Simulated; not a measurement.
# Effective band structure of Rb2MgMnF6 (Mn on 50 % of the Mg sites, one arrangement), part 3 of 4

Aim: the bands of Rb2MgMnF6 (Mn on 50 % of the Mg sites, one arrangement) unfolded onto the small cell's zone, to see what the second element does to them.

DFT, PBE+U, plane-wave PAW, default files, scalar-relativistic (the session's first sound run).

So far, gap on the k-mesh (eV): step 2 (relaxation) 3.94.

The structure was built from a prototype and need not be the compound's stable phase.

In doubt: warnings of the run leave room for a lower electronic state, so energies may not be the lowest and differences between runs may mislead.

## (3) Effective bands (continued)

Maxima picked by a test of local sharpness, so broad peaks and shoulders can be missing; peaks within 0.45 eV of a curve's cut are left out. Valence peaks, by row:

```
photon energy (eV)  binding energy (eV)  height (% of the maximum within 13 eV)  main shell  its share (%)
              21.2                6.626                                   4.527        F 2p          81.66
              21.2                5.976                                   16.56        F 2p          89.87
              21.2                5.426                                   30.22        F 2p          90.38
              21.2                4.576                                   58.74        F 2p          93.34
              21.2                4.226                                   54.45        F 2p          94.18
              21.2                3.176                                     100        F 2p          99.07
              21.2                2.226                                   22.22        F 2p          59.36
              21.2               0.9259                                   11.37        F 2p          55.13
                60                24.83                                   6.351       Rb 4s           92.3
                60                22.18                                   32.08        F 2s          97.31
                60                9.076                                   16.83       Rb 4p          66.46
                60                6.626                                   5.451        F 2p          67.19
                60                5.976                                   18.29        F 2p          80.56
                60                5.426                                   33.26        F 2p          81.29
                60                4.576                                    62.6        F 2p           86.7
                60                3.176                                     100        F 2p          98.06
                60                2.226                                   32.48       Mn 3d          59.75
                60               0.9259                                   17.24       Mn 3d          63.58
                60               0.2259                                   5.592       Mn 3d          60.85
              1487                24.83                                   60.92       Rb 4s          98.94
              1487                22.18                                   77.44        F 2s           99.4
              1487                9.026                                     100       Rb 4p          99.18
              1487                4.526                                   5.065        F 2p          75.23
              1487                3.176                                   7.332        F 2p          94.78
              8048                24.83                                   157.6       Rb 4s          99.62
              8048                22.18                                   53.53        F 2s          98.88
              8048                9.026                                     100       Rb 4p          99.57
```

The intensity has structure finer than the step of the table below, so its rows give means over 2 eV, whole bins alone (the curve runs from -26.7 to 1.40 eV). Peaks (eV: height): Mn L-alpha -4.5: 50.8, -2.2: 99.7, -1.0: 51.2; Mg L2,3 -24.9: 13.5, -22.4: 98.3, -6.0: 36.2; F K -3.2: 99.9; F K, E along x -3.1: 95.9; F K, E along y -3.1: 95.9.

Shapes are the site's partial DOS without matrix elements, which overweights lines from ligand s bands. Intensity against emission energy less the core level's binding energy, zero at the valence-band maximum; means over each step; values in % of the unpolarised maximum:

```
emission energy less the core level's binding energy (eV)  Mn L-alpha  Mg L2,3     F K  F K, E along x  F K, E along y  F K, E along z
                                                      -24       0.197     1.87  0.0528          0.0529          0.0529          0.0527
                                                      -22        1.47     17.0  0.0420          0.0425          0.0425          0.0412
                                                      -20      0.0868  0.00134  0.0300          0.0300          0.0300          0.0301
                                                      -18      0.0710   3.7e-4  0.0389          0.0389          0.0389          0.0389
                                                      -16      0.0879   2.1e-4  0.0534          0.0534          0.0534          0.0535
                                                      -14       0.124   1.9e-4  0.0787          0.0786          0.0786          0.0789
                                                      -12       0.198   2.6e-4   0.132           0.132           0.132           0.132
                                                      -10       0.798    0.822    1.20            1.21            1.21            1.19
                                                       -8        1.46    0.590    1.15            1.08            1.08            1.28
                                                       -6        21.4     16.2    15.7            15.6            15.6            15.9
                                                       -4        31.7     2.60    69.6            68.7            68.7            71.2
                                                       -2        53.0    0.564    21.8            22.8            22.8            19.7
                                                        0        15.8    0.252    2.00            1.97            1.97            2.04
```

Sums over each group's atoms; left-over states aren't shared out by site. Site centres, by row:

```
group  element  shell  occupied states  centre of occupied part (eV)  centre up to the window's top (eV)
  Rb1       Rb     4s            7.688                        -24.82                              -24.82
  Rb1       Rb     5s            1.065                        -15.34                              0.6004
  Rb1       Rb     4p            22.84                        -9.078                              -9.078
  Mn5       Mn     4s           0.6871                        -12.35                               1.409
  Mn5       Mn     3d            10.46                        -3.348                              0.8345
  Mg7       Mg     3s           0.6939                         -13.7                              -2.284
   F9        F     2s            3.837                        -22.35                              -21.35
   F9        F     2p            11.52                        -4.237                              -4.001
  F11        F     2s            3.859                        -21.77                               -21.1
  F11        F     2p            11.69                        -3.568                              -3.504
  F13        F     2s             15.4                        -22.03                              -21.22
  F13        F     2p            46.48                        -3.867                              -3.728
```

Shapes are the site's partial DOS without matrix elements, which overweights lines from ligand s bands. Emission peaks, by row:

```
          line  energy (eV)  height (%)
    Mn L-alpha       -4.526       50.83
    Mn L-alpha       -2.176         100
    Mn L-alpha      -0.9759       51.88
    Mn L-alpha      -0.2759       19.35
       Mg L2,3       -24.88       14.54
       Mg L2,3       -22.38         100
       Mg L2,3       -21.83       10.89
       Mg L2,3       -9.026       7.786
       Mg L2,3       -5.976        36.6
       Mg L2,3       -5.476       30.67
           F K       -4.526       57.27
           F K       -3.226         100
           F K      -0.9759       6.226
F K, E along x       -5.426       29.99
F K, E along x       -4.576       63.01
F K, E along x       -3.126       96.01
F K, E along x      -0.9759       7.813
F K, E along y       -5.426       29.99
F K, E along y       -4.576       63.01
F K, E along y       -3.126       96.01
F K, E along y      -0.9759       7.813
F K, E along z       -6.626       9.617
F K, E along z       -5.976       16.14
F K, E along z       -3.326       118.4
```

The spectra weight each projected shell by its atomic cross section (Dirac–Hartree–Slater) and angular factor, for linear light with the analyser at 54.7° from the polarisation. Broadening, on top of any smearing of the DOS itself: a Gaussian of 0.2 eV and a Lorentzian of 0.05 eV plus 0 times the binding energy (full widths), Fermi edge at 300 K. Curves are cut 10 eV under the photon energy, above any shell that the free atom's threshold puts out of reach, or at the lower edge of the window: 8 eV at 21.2 eV, 26.7 eV at 60 eV, 26.7 eV at 1486.7 eV and 26.7 eV at 8047.8 eV. A star in tables and legends marks shells that hold the states left over by the projection (0.5 % of the filled ones), a stand-in for orbitals that the files don't project on. Dipole terms alone, which is rough above 3 keV; no background, satellites or final-state effects.

Share of each shell in the spectrum's area (%), by photon energy:

```
shell  21.2 eV  60 eV  1486.7 eV  8047.8 eV
 F 2s      0.0    8.0       36.2       24.6
 F 2p     92.0   74.9        9.7        1.3
Mn 3d      7.9   14.0        3.3        0.3
Rb 4s      0.0    0.8       14.5       37.4
Rb 4p      0.0    2.2       35.8       35.6
```

Cross sections used, in Mb an electron:

```
shell  21.2 eV  60 eV  1486.7 eV  8047.8 eV
 F 2s        -   0.35     0.0014     1.2e-5
 F 2p      2.0    1.1     1.3e-4     2.1e-7
Mn 3d      1.2    1.3     2.8e-4     2.9e-7
Rb 4s        -   0.10     0.0017     5.6e-5
Rb 4p        -  0.098     0.0014     1.8e-5
```

States with weight above 0.08 nearest the zero at Γ of the zone, within the window kept, -5.0 to 7.7 eV (levels that the program groups as degenerate share a row):

```
E (eV)  weight, total  spin
 -3.14           1.54    up
 -3.11           1.48  down
 -2.90           0.95    up
 -2.87           0.95  down
 -2.84           1.49    up
 -2.82           1.56  down
 -2.54           0.73    up
 -2.51           0.44    up
 -2.11           0.48    up
 -0.82           0.43    up
```

States with weight above 0.08 nearest the zero at X of the zone, within the window kept, -5.0 to 7.7 eV (levels that the program groups as degenerate share a row):

```
E (eV)  weight, total  spin
 -3.29           0.50  down
 -3.24           0.50  down
 -3.11           1.00    up
 -3.09           1.00  down
 -3.08           0.50    up
 -3.06           0.50  down
 -2.48           1.00    up
 -2.01           0.50    up
 -1.95           0.50    up
 -1.32           0.50    up
```

States with weight above 0.08 nearest the zero at M of the zone, within the window kept, -5.0 to 7.7 eV (levels that the program groups as degenerate share a row):

```
E (eV)  weight, total  spin
 -3.14           0.46    up
 -3.11           0.52  down
 -2.84           0.51    up
 -2.82           0.44  down
 -2.75           0.98    up
 -2.71           0.98  down
 -2.54           1.27    up
 -2.51           0.56    up
 -2.11           0.52    up
 -0.82           0.57    up
```

States with weight above 0.08 nearest the zero at R of the zone, within the window kept, -5.0 to 7.7 eV (levels that the program groups as degenerate share a row):

```
E (eV)  weight, total  spin
 -3.46           0.91    up
 -3.41           0.58  down
 -2.73           0.98    up
 -2.69           0.98  down
 -2.67           1.84    up
 -2.62           1.75  down
 -2.39           0.61    up
 -1.87           0.94    up
 -0.82           0.57    up
 -0.16           0.53    up
```

The largest force component on a free atom is 0.008 eV/Å, so the atoms are at rest for these settings too.

Cost of the run (SCF, states at listed k-points and DOS, PBE+U, spin-polarised, Rb2MgMnF6, 20 atoms, k-mesh 4×4×4, cutoff 420 eV): 81 s of wall time on 4 threads of Arm Neoverse V1, shared host.

(Part 3 of 4 ends here.)

[Logs are printed without paths, hosts, clocks, repeated set-up lines and the standing remarks that a program may print on its own settings, such as how far it seeks lower states.]

[Hosts, paths, dates, database ids (printed as entryN), source tags and the programs' standing remarks are cut or masked in the printed files.]

[Maps of the electrostatic potential energy from the program leave out the sawtooth potential of an applied field or a dipole correction, so their vacuum need not be flat; work functions include it.]
